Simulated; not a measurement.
Entries from a set of simulations; values are calculated unless marked as measured.

A hypothetical structure for TeS2. It takes space group P-3m1 (No. 164, trigonal). The conventional cell has a = 3.813 Å, b = 3.813 Å, c = 6.152 Å, α = 90.00°, β = 90.00°, γ = 120.00°. Nearest to Te lie 6 S at 2.69 Å. S has 3 Te at 2.69 Å nearest. Farther neighbours and most contacts between anions are not listed. The calculation used DFT, r2SCAN, plane-wave PAW, files of the set soft_1, scalar-relativistic, no spin, cell and ions relaxed at zero pressure; PAW set soft_1 (and 1 further level or step), with cutoff 500 eV, 8×8×5 k-mesh, Fermi-Dirac occupations, smearing width 0.05 eV, PAW set soft 1 in one of its runs. The space group, relaxed is P-3m1 and the conventional cell is a = 3.813, b = 3.813, c = 6.152 Å; α = 90.0°, β = 90.0°, γ = 120.0°. The volume per atom is 25.81 Å³ (guess 24.31). It took 2 runs, 16 s in all on 4 threads of Arm Neoverse V2, shared host (the runs of this entry). TeS2 relaxes to P-3m1 with a = 3.813, b = 3.813 and c = 6.152 Å. The guessed volume was 6 % too small. Spin-orbit coupling is left out, which can matter for elements this heavy.

```xyz
3
Lattice="3.8126 0.0000 0.0000 -1.9063 3.3018 0.0000 0.0000 0.0000 6.1518" Properties=species:S:1:pos:R:3 pbc="T T T"
Te    0.0000    0.0000    0.0000
S     0.0000    2.2012    1.5413
S     1.9063    1.1006    4.6105
```

[Logs are printed without paths, hosts, clocks, repeated set-up lines and the standing remarks that a program may print on its own settings, such as how far it seeks lower states.]

[Hosts, paths, dates, database ids (printed as entryN), source tags and the programs' standing remarks are cut or masked in the printed files.]
